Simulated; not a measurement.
## Simulated STM of 1T-VSeTe, 2 layers, AA

Wanted: filled- and empty-state images of 1T-VSeTe, 2 layers, AA.

Calculated with an electronic-structure code; plane-wave DFT, LDA, built-in PAW, in the first sound run; inputs show where later runs differ.

Report form: the programs' logs are mostly left out.

## 1. Starting point

The cell holds 6 atoms: 2 Te, 2 V and 2 Se. Its edges and angles: a = 3.465 Å, b = 3.465 Å, c = 51.764 Å, α = 90.0°, β = 90.0°, γ = 120.0°. Vacuum lies along c.

## 2. Relaxation

The starting cell is a guess, so the in-plane lattice and the atoms are relaxed first, with the slab cut off from its images along the normal.

input.yaml

```yaml
crystal:
  lattice:
    - [3.465, 0.0, 0.0]
    - [-1.7325, 3.0007780241, 0.0]
    - [0.0, 0.0, 51.7640912082]
  atoms:
    - { symbol: Te, position: [0.6666666667, 0.3333333333, 0.3998911121] }
    - { symbol: V, position: [0.0, 0.0, 0.4370992647], spin: 1.0 }
    - { symbol: Se, position: [0.3333333333, 0.6666666667, 0.4690905421] }
    - { symbol: Te, position: [0.6666666667, 0.3333333333, 0.5309094579] }
    - { symbol: V, position: [0.0, 0.0, 0.5681176106], spin: 1.0 }
    - { symbol: Se, position: [0.3333333333, 0.6666666667, 0.6001088879] }
  periodic: [true, true, false]
magnetization:
  spin_polarized: true
kpoints:
  mp_grid: { grid: [9, 9, 1] }
hamiltonian:
  xc: lda
scf:
  occupations: { method: fermi_dirac, width: 0.05 }
  convergence: { dr2_threshold: 1.0e-09 }
relax:
  f_tol: 0.015
  max_steps: 90
  cell: {}
output:
  write_potential: true
  write_density: true
  volumetric_format: npy
```

Run with:

```
> dft run input.yaml --threads 4 --pin off --max-ram 6144MiB --backend cpu --events-out ev --progress --plain --runs-dir out
```

Elapsed: 3.7 min, on 4 threads of Arm Neoverse V2, shared host; peak memory 1.5 GiB; 14 min of CPU time.

Relaxation path:

```csv
step,energy less that of the first step (eV),largest force component (eV/Å),volume (Å³)
1,0.0000,2.0879,538.23
2,-0.7946,0.2766,526.40
3,-0.8682,0.3192,507.36
4,-0.8746,0.2251,509.40
5,-0.8829,0.0308,512.94
6,-0.8832,0.0359,511.33
7,-0.8833,0.0017,511.63
8*,-0.8817,0.0017,511.63
```

Relaxation steps marked * repeat the geometry before them on a plane-wave basis chosen anew for their cell, so energy and pressure can jump there.

The run keeps the 6 symmetry operations that it works with, so distortions that break them were not tested.

```
cell as run  before  after  change
      a (Å)   3.465  3.378  -2.5 %
      b (Å)   3.465  3.378  -2.5 %
```

The atoms that moved most (Å, along periodic axes as changes of fractional coordinates times the final cell, across vacuum about the mean position):

```csv
atom,dx,dy,dz,length
Se6,0.000,0.000,-0.462,0.462
Te1,0.000,0.000,0.446,0.446
V2,0.000,0.000,0.321,0.321
V5,0.000,0.000,-0.277,0.277
Te4,0.000,0.000,-0.138,0.138
Se3,0.000,0.000,0.109,0.109
```

The relaxed structure:

```xyz
6
Lattice="3.3783 0.0000 0.0000 -1.6892 2.9257 0.0000 0.0000 0.0000 51.7641" Properties=species:S:1:pos:R:3
Te    1.6892    0.9752   21.1461
V     0.0000    0.0000   22.9475
Se    0.0000    1.9505   24.3915
Te    1.6892    0.9752   27.3442
V     0.0000    0.0000   29.1312
Se    0.0000    1.9505   30.6018
```

This step gave:

| Property | Result |
| --- | --- |
| energy at zero smearing | -30144.7498 eV |
| total moment | 0.3387 μB |
| site moments | 0.001298, -0.08183, -0.001538, -0.01398, 0.3746, 0.002141 μB |

Site moment by atom:

```
atom  site moment (μB)
 Te1             0.001
  V2            -0.082
 Se3            -0.002
 Te4            -0.014
  V5             0.375
 Se6             0.002
```

The lattice constant a goes from 3.465 to 3.378 Å.

## 3. Band densities for the images

This step: plane-wave DFT, LDA, built-in PAW; Tersoff-Hamann images.

In the Tersoff-Hamann model the current follows the density of the states between the Fermi level and the bias, at the tip's place. That density is a faint tail, so the mesh is dense, empty bands are added and converged tightly, and narrow windows give the spectrum.

The cell differs from the one that the last finished run ended in (c 51.764 → 26.456 Å).

input.yaml

```yaml
crystal:
  lattice:
    - [3.3783085069, 0.0, 0.0]
    - [-1.6891542535, 2.9257009888, 0.0]
    - [0.0, 0.0, 26.4556727428]
  atoms:
    - { symbol: Te, position: [0.6666666667, 0.3333333333, 0.3212921509] }
    - { symbol: V, position: [0.0, 0.0, 0.3893843518], spin: -0.08 }
    - { symbol: Se, position: [0.3333333333, 0.6666666667, 0.4439671746] }
    - { symbol: Te, position: [0.6666666667, 0.3333333333, 0.5555759592], spin: -0.01 }
    - { symbol: V, position: [0.0, 0.0, 0.6231204306], spin: 0.37 }
    - { symbol: Se, position: [0.3333333333, 0.6666666667, 0.6787078491] }
magnetization:
  spin_polarized: true
kpoints:
  mp_grid: { grid: [24, 24, 1] }
hamiltonian:
  xc: lda
scf:
  occupations: { method: fermi_dirac, width: 0.05 }
  convergence: { dr2_threshold: 1.0e-09 }
  n_extra_bands: 13
efield:
  axis: 3
  dipole_correction: true
  ramp_position: 0.97
  ramp_width: 0.06
output:
  band_densities:
    - { e_range: [-1.0, 0] }
    - { e_range: [-1.5, 0] }
    - { e_range: [-2.5, 0] }
    - { e_range: [0, 1.0] }
    - { e_range: [0, 1.5] }
    - { e_range: [0, 2.5] }
    - { e_range: [-3.0, -2.8] }
    - { e_range: [-2.8, -2.6] }
    - { e_range: [-2.6, -2.4] }
    - { e_range: [-2.4, -2.2] }
    - { e_range: [-2.2, -2.0] }
    - { e_range: [-2.0, -1.8] }
    - { e_range: [-1.8, -1.6] }
    - { e_range: [-1.6, -1.4] }
    - { e_range: [-1.4, -1.2] }
    - { e_range: [-1.2, -1.0] }
    - { e_range: [-1.0, -0.8] }
    - { e_range: [-0.8, -0.6] }
    - { e_range: [-0.6, -0.4] }
    - { e_range: [-0.4, -0.2] }
    - { e_range: [-0.2, 0.0] }
    - { e_range: [0.0, 0.2] }
    - { e_range: [0.2, 0.4] }
    - { e_range: [0.4, 0.6] }
    - { e_range: [0.6, 0.8] }
    - { e_range: [0.8, 1.0] }
    - { e_range: [1.0, 1.2] }
    - { e_range: [1.2, 1.4] }
    - { e_range: [1.4, 1.6] }
    - { e_range: [1.6, 1.8] }
    - { e_range: [1.8, 2.0] }
    - { e_range: [2.0, 2.2] }
    - { e_range: [2.2, 2.4] }
    - { e_range: [2.4, 2.6] }
    - { e_range: [2.6, 2.8] }
    - { e_range: [2.8, 3.0] }
  band_residual_tolerance: 0.0001
  dos: { projected: true, e_range: [-5, 4] }
  write_potential: true
  write_density: true
  volumetric_format: npy
```

Run time: 2.9 min. Hardware: 4 threads; peak memory 2 GiB.

This step gave:

* energy at zero smearing: -30144.7450 eV
* total moment: 0.3617 μB
* site moments: 0.001528, -0.03258, -4.14e-4, -0.01394, 0.3410, 0.001730 μB
* work function, upper face: 5.286 eV
* work function, lower face: 4.687 eV
* dipole along the normal: -0.03272 e·Å
* decay constant at -1 V: 1.246 Å⁻¹
* decay constant at -1.5 V: 1.276 Å⁻¹
* decay constant at -2.5 V: 1.328 Å⁻¹
* decay constant at +1 V: 1.204 Å⁻¹
* decay constant at +1.5 V: 1.131 Å⁻¹
* decay constant at +2.5 V: 1.090 Å⁻¹
* step between the vacuum levels: 0.5990 eV

Tip height over the top atom over a1 and a2. Constant current at the density 7.538e-05 e/Å^3, sample bias +1.5 V, tip polarisation 0.4 along the up spin.

Values in Å, 12 rows by 16 columns, each cell a mean:
```
3.45 3.45 3.47 3.48 3.50 3.51 3.52 3.53 3.53 3.52 3.51 3.50 3.48 3.46 3.45 3.45
3.46 3.47 3.49 3.51 3.52 3.53 3.54 3.54 3.54 3.53 3.51 3.50 3.48 3.46 3.46 3.45
3.48 3.49 3.51 3.53 3.54 3.55 3.55 3.55 3.54 3.53 3.51 3.50 3.48 3.47 3.47 3.47
3.50 3.51 3.53 3.54 3.55 3.55 3.55 3.55 3.54 3.52 3.51 3.49 3.48 3.48 3.48 3.48
3.51 3.52 3.54 3.55 3.55 3.55 3.55 3.54 3.53 3.52 3.50 3.49 3.48 3.48 3.49 3.50
3.52 3.53 3.54 3.54 3.54 3.54 3.54 3.53 3.52 3.51 3.50 3.49 3.49 3.49 3.50 3.51
3.52 3.52 3.53 3.53 3.53 3.53 3.52 3.51 3.50 3.50 3.49 3.49 3.49 3.49 3.50 3.51
3.50 3.51 3.51 3.51 3.51 3.51 3.50 3.50 3.49 3.49 3.49 3.49 3.49 3.49 3.50 3.50
3.49 3.49 3.49 3.49 3.49 3.49 3.49 3.49 3.49 3.49 3.49 3.49 3.49 3.49 3.49 3.49
3.47 3.47 3.47 3.47 3.47 3.48 3.48 3.49 3.49 3.49 3.49 3.49 3.49 3.48 3.47 3.47
3.45 3.45 3.45 3.46 3.47 3.48 3.49 3.50 3.50 3.50 3.50 3.49 3.48 3.47 3.46 3.46
3.44 3.45 3.46 3.47 3.48 3.49 3.50 3.51 3.51 3.51 3.50 3.49 3.48 3.47 3.45 3.45
```
Columns: a1 from 0 to 0.958; rows upwards: a2 from 0 to 0.958.

Tip height over the top atom over a1 and a2. Constant current at the density 2.962e-05 e/Å^3, sample bias +1 V, tip polarisation 0.4 along the up spin.

Values in Å, 12 rows by 16 columns, each cell a mean:
```
3.40 3.41 3.44 3.47 3.50 3.52 3.54 3.55 3.54 3.53 3.51 3.49 3.46 3.43 3.41 3.40
3.43 3.45 3.48 3.51 3.54 3.56 3.57 3.57 3.56 3.55 3.52 3.49 3.46 3.43 3.41 3.41
3.46 3.49 3.52 3.55 3.57 3.58 3.59 3.58 3.57 3.55 3.52 3.49 3.46 3.44 3.43 3.44
3.50 3.52 3.55 3.57 3.59 3.59 3.59 3.58 3.56 3.54 3.51 3.49 3.47 3.45 3.46 3.47
3.52 3.54 3.57 3.58 3.59 3.59 3.59 3.57 3.55 3.53 3.50 3.48 3.47 3.47 3.48 3.50
3.53 3.55 3.57 3.57 3.58 3.57 3.56 3.55 3.53 3.51 3.49 3.48 3.48 3.48 3.49 3.51
3.53 3.54 3.55 3.55 3.55 3.55 3.53 3.52 3.51 3.49 3.48 3.48 3.48 3.48 3.50 3.51
3.51 3.51 3.52 3.52 3.51 3.51 3.50 3.49 3.49 3.48 3.48 3.48 3.48 3.48 3.49 3.50
3.48 3.48 3.48 3.48 3.48 3.48 3.48 3.48 3.48 3.48 3.48 3.48 3.48 3.48 3.48 3.48
3.44 3.44 3.44 3.44 3.45 3.46 3.47 3.47 3.48 3.48 3.48 3.48 3.47 3.46 3.45 3.45
3.41 3.40 3.41 3.42 3.44 3.46 3.48 3.49 3.50 3.50 3.49 3.48 3.47 3.45 3.43 3.42
3.39 3.40 3.41 3.44 3.46 3.49 3.51 3.52 3.52 3.52 3.50 3.49 3.46 3.44 3.41 3.40
```
Columns: a1 from 0 to 0.958; rows upwards: a2 from 0 to 0.958.

Tip height over the top atom over a1 and a2. Constant current at the density 4.411e-05 e/Å^3, sample bias -2.5 V.

Ten even steps from '0' (3.34 Å) to '9' (3.64 Å):
```
001223456677776654322100
012234567777777654322100
122455677888877655422100
223566788898887665322111
234567889999887654322112
345678899999887654332223
456788999999887654332233
567789999999877654332334
567889999998876544333344
677899999998776543333345
677889999887765443333445
677888888877655433333455
677788887776554333333455
667777777665543332333455
566666666554433322333445
555565555444333222333444
444554444433332222333344
333433333333333333333333
222222333333333333333333
222222222333333333332222
111111223334444443332211
000011233444555444332110
000012334455555544332100
000122345566666554322100
```
Columns: a1 from 0 to 0.958; rows upwards: a2 from 0 to 0.958.

Tip height over the top atom over a1 and a2. Constant current at the density 4.878e-05 e/Å^3, sample bias -2.5 V, tip polarisation 0.4 along the up spin.

Ten even steps from '_' (3.35 Å) to '@' (3.63 Å):
```
____....::--==++****########****++==--::....____
__....::--==++**##############**++==--::....____
....::--==++**####%%%%%%%%####**++==--::....____
::::--==++**##%%%%%%@@%%%%%%##**++==--::::......
::--==++**##%%%%@@@@@@@@%%%%##**++==--::::....::
--==++**##%%%%@@@@@@@@@@%%%%##**++==--::::::::::
==++**##%%%%@@@@@@@@@@@@%%%%##**++==--::::::::--
++**####%%@@@@@@@@@@@@@@%%####**++==----::----==
++**##%%%%@@@@@@@@@@@@%%%%##**++====--------====
**####%%@@@@@@@@@@@@@@%%####**++==----------==++
**####%%%%@@@@@@@@%%%%####**++====--------====++
**####%%%%%%%%%%%%%%####**++====----------====++
**######%%%%%%%%######**++++==------------==++++
****##############****++====------::------====++
++****************++++====----::::::::----====++
++++++++++++++++++======------::::::------======
====================--------::::::::--------====
------------------------------::----------------
::::::::::::::::----------------------------::::
::......::::::::::----------------------::::::::
............::::------============------::::....
________....::::--========++========--::::....__
________..::::--====++++++++++++====--::::..____
______..::::--==++++**********++++==--::::..____
```
Columns: a1 from 0 to 0.958; rows upwards: a2 from 0 to 0.958.

Density over a1 and a2. Constant height 3.5 Å over the top atom, sample bias +1 V, tip polarisation 0.4 along the up spin.

Ten even steps from '0' (2.32 × 1e-5 e/Å³) to '9' (3.81 × 1e-5 e/Å³):
```
000112345566665543211000
001123456677766543211000
011234567777776543211000
112345678888876543211101
223456788998876543221111
234567899999876543221112
345678999999876543222222
456788999998876543222223
456789999998765443322334
567789999987765433323334
567788998877654433333344
567788888776554333333345
566777777665544333333445
556666666554443333333444
455555555444333333333344
444444444433333333333334
333333333333333333333333
222222222333333333333322
211112222223333333322222
111111122233333333322211
000011122333344333322111
000001122334444433221100
000011223444554443221100
000012234455555443221000
```
Columns: a1 from 0 to 0.958; rows upwards: a2 from 0 to 0.958.

Local density of states 4 A over the top atom against energy, zero at the Fermi level; values in e/(Å³ eV):

```csv
energy (eV),mean over the cell,over Se (atom 6),over V (atom 5)
-2.90,9.3e-7,1.5e-6,7.7e-7
-2.70,1.6e-6,2.9e-6,9.8e-7
-2.50,2.3e-6,4.9e-6,1.1e-6
-2.30,1.4e-6,2.7e-6,7.7e-7
-2.10,2.3e-6,3.7e-6,1.4e-6
-1.90,3.8e-6,6.3e-6,2.2e-6
-1.70,1.8e-6,2.9e-6,1.1e-6
-1.50,3.3e-6,4.7e-6,2.5e-6
-1.30,9.0e-6,1.1e-5,8.1e-6
-1.10,2.8e-6,3.8e-6,2.2e-6
-0.90,1.1e-6,1.7e-6,5.8e-7
-0.70,7.7e-7,1.1e-6,4.8e-7
-0.50,2.4e-6,3.3e-6,1.5e-6
-0.30,6.3e-6,8.1e-6,4.7e-6
-0.10,2.2e-5,2.6e-5,2.0e-5
0.10,2.0e-5,2.3e-5,1.8e-5
0.30,2.9e-6,3.9e-6,2.0e-6
0.50,1.7e-6,2.5e-6,9.9e-7
0.70,7.2e-6,9.0e-6,5.8e-6
0.90,1.7e-5,1.9e-5,1.5e-5
1.10,3.5e-5,3.7e-5,3.3e-5
1.30,3.6e-5,3.7e-5,3.5e-5
1.50,1.7e-5,1.7e-5,1.7e-5
1.70,4.3e-6,3.9e-6,3.3e-6
1.90,1.7e-5,1.6e-5,1.4e-5
2.10,5.1e-5,5.1e-5,4.8e-5
2.30,3.3e-5,3.4e-5,3.2e-5
2.50,6.3e-5,6.2e-5,6.3e-5
2.70,5.4e-5,5.5e-5,5.5e-5
2.90,4.5e-5,4.7e-5,4.6e-5
```

The spin polarisation of the vacuum states at 4 A by energy, zero at the Fermi level:

```
energy (eV)  mean over the cell  over Se (atom 6)  over V (atom 5)
      -2.90             -0.0539           -0.0141          -0.0740
      -2.70              0.0433             0.117          -0.0683
      -2.50              -0.105            -0.105           -0.102
      -2.30             -0.0564           -0.0827          -0.0418
      -2.10            -0.00797           -0.0261         -0.00384
      -1.90              0.0249            0.0198           0.0386
      -1.70             0.00385           -0.0145           0.0433
      -1.50             -0.0123          -0.00600          -0.0272
      -1.30              -0.100            -0.104          -0.0987
      -1.10               0.229             0.265            0.169
      -0.90              -0.160            -0.140           -0.244
      -0.70               0.260             0.226            0.380
      -0.50               0.469             0.444            0.508
      -0.30               0.567             0.513            0.678
      -0.10               0.611             0.590            0.636
       0.10              -0.922            -0.901           -0.946
       0.30              -0.789            -0.752           -0.900
       0.50               0.592             0.631            0.626
       0.70               0.613             0.557            0.672
       0.90               0.302             0.246            0.363
       1.10               0.317             0.286            0.340
       1.30              -0.489            -0.503           -0.481
       1.50              -0.596            -0.608           -0.594
       1.70               0.759             0.752            0.690
       1.90               0.268             0.298            0.305
       2.10              0.0493            0.0587           0.0737
       2.30             -0.0404           -0.0414          -0.0166
       2.50             -0.0590           -0.0618          -0.0575
       2.70             -0.0786           -0.0601          -0.0740
       2.90             -0.0462           -0.0234          -0.0323
```

States from -1.5 to 0 eV. Table of planar mean of the window's density by height over the top atom:

```csv
height over the top atom (Å),planar mean of the window's density (e/Å³)
1.50,0.00497
1.75,0.00271
2.00,0.00146
2.25,7.9e-4
2.50,4.2e-4
2.75,2.2e-4
3.00,1.2e-4
3.25,6.3e-5
3.50,3.4e-5
3.75,1.8e-5
4.00,9.4e-6
4.25,5.0e-6
4.50,2.6e-6
4.75,1.4e-6
5.00,7.3e-7
5.25,3.8e-7
5.50,2.0e-7
5.75,1.1e-7
6.00,5.7e-8
6.25,3.0e-8
6.50,1.6e-8
6.75,8.5e-9
```

Projected DOS per atom over height of the atomic layer and energy from the Fermi level. Layers: Te V Se Te V Se from below.

Ten even steps from '_' (0.04 states/eV) to '@' (4.50 states/eV), each cell a mean:
```
____________
__..__..::__
..--....::..
__::..__::__
__::____::..
________..__
..==....++..
..@@__..%%__
__::____::__
__==____--__
__--____--__
__..____..__
....__....__
....__..____
::....::::::
::--::::----
..::::....::
....::..::--
....::..__..
..____..__..
..__..____..
..__::..__::
```
Columns: height of the atomic layer (Å) from 8.5 to 18.0 (not evenly spaced); rows upwards: energy from the Fermi level (eV) from -4.97 to 3.92.

Site moment by atom:

```
atom  site moment (μB)
 Te1             0.002
  V2            -0.033
 Se3             0.000
 Te4            -0.014
  V5             0.341
 Se6             0.002
```

Spin density in the ca plane at fractional y = 0.000, with atoms of V within 0.2 Å of it.

Ten even steps from '0' (-0.04 e/Å³) to '9' (0.41 e/Å³), each cell a mean:
```
00000000000000000000000000000000001247521100
00000000000000000000000000000000001112211000
00000000000000000000000000000000000011110000
00000000000000000000000000000000000000000000
00000000000000000000000000000000000000000000
00000000000000000000000000000000000011100000
00000000000000000000000000000000000111111000
00000000000000000000000000000000001124311100
00000000000000000000000000000000011269631100
```
Columns run along c (16.0 Å, from fractional 0.11 to 0.72 of the cell), rows up along a (3.4 Å). Atoms in or near the plane, at fractional coordinates: V at (0.39, 0.00), V at (0.62, 0.00).

Band density in the ca plane at fractional y = 0.000, with atoms of V within 0.2 Å of it.

Ten steps, logarithmic in the rise over the least value, from '0' (0.00 × 1e-1 Å⁻³) to '9' (9.66 × 1e-1 Å⁻³), each cell a mean:
```
00000000000000000000135799743100000011357997
00000000000000000011234566532100000112345665
00000000000000000112233333322110001122333333
00000000000000000122332222222211001223322222
00000000000000000122322222222211001223322222
00000000000000000122332232222111001223332322
00000000000000000012233455432110000122334554
00000000000000000001234688642100000012346886
00000000000000000000135899753100000001358998
```
Columns run along c (16.0 Å, from fractional 0.05 to 0.66 of the cell), rows up along a (3.4 Å). Atoms in or near the plane, at fractional coordinates: V at (0.39, 0.00), V at (0.62, 0.00).

[end of part 1 of 2]

[Logs are printed without paths, hosts, clocks, repeated set-up lines and the standing remarks that a program may print on its own settings, such as how far it seeks lower states.]

[Hosts, paths, dates, database ids (printed as entryN), source tags and the programs' standing remarks are cut or masked in the printed files.]
